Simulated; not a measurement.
Entries from a set of simulations; values are calculated unless marked as measured.

## Al(111) / 5.0 Å vacuum / Tc(0001): current against voltage

The cell holds 23 atoms: 11 Al and 12 Tc. Its edges and angles: a = 2.862 Å, b = 2.862 Å, c = 64.536 Å, α = 90.0°, β = 90.0°, γ = 120.0°. It derives from Al and Tc. Regions: left lead, 11 atoms (11 Al); right lead, 12 atoms (12 Tc). Vacuum lies along c.

```
method                    : plane-wave DFT, PBE, PAW files; density and current solved under bias between two reservoirs (Landauer), atoms on ideal sites; PAW set dft+soft_1 (and 1 further level or step)
program                   : unnamed code
settings of one run       : cutoff 500 eV, 8×8×1 k-mesh, Fermi-Dirac occupations, smearing width 0.1 eV, left face Al(111), right face Tc(0001), gap 5 A, plane to plane, PAW set dft+soft 1
cost                      : 1 run, 27 min in all on 4 threads of Arm Neoverse V1, shared host (the runs of this entry)
notes                     : The program’s warnings: xc potential rough in thin density.
conductance at 0 V        : 8.1e13 S/m²
current density at -1.6 V : -1.86e14 A/m²
current density at -0.8 V : -8.35e13 A/m²
current density at 0.8 V  : 6.89e13 A/m²
current density at 1.6 V  : 1.59e14 A/m²
voltage drop at 1.6 V     : 1.52 V
```

The junction passes 1.6e14 A/m² at 1.6 V and has a conductance of 8.1e13 S/m² at 0 V. With 0.074 G0 per surface cell the junction lies between tunnelling and contact.

[Logs are printed without paths, hosts, clocks, repeated set-up lines and the standing remarks that a program may print on its own settings, such as how far it seeks lower states.]

[Hosts, paths, dates, database ids (printed as entryN), source tags and the programs' standing remarks are cut or masked in the printed files.]
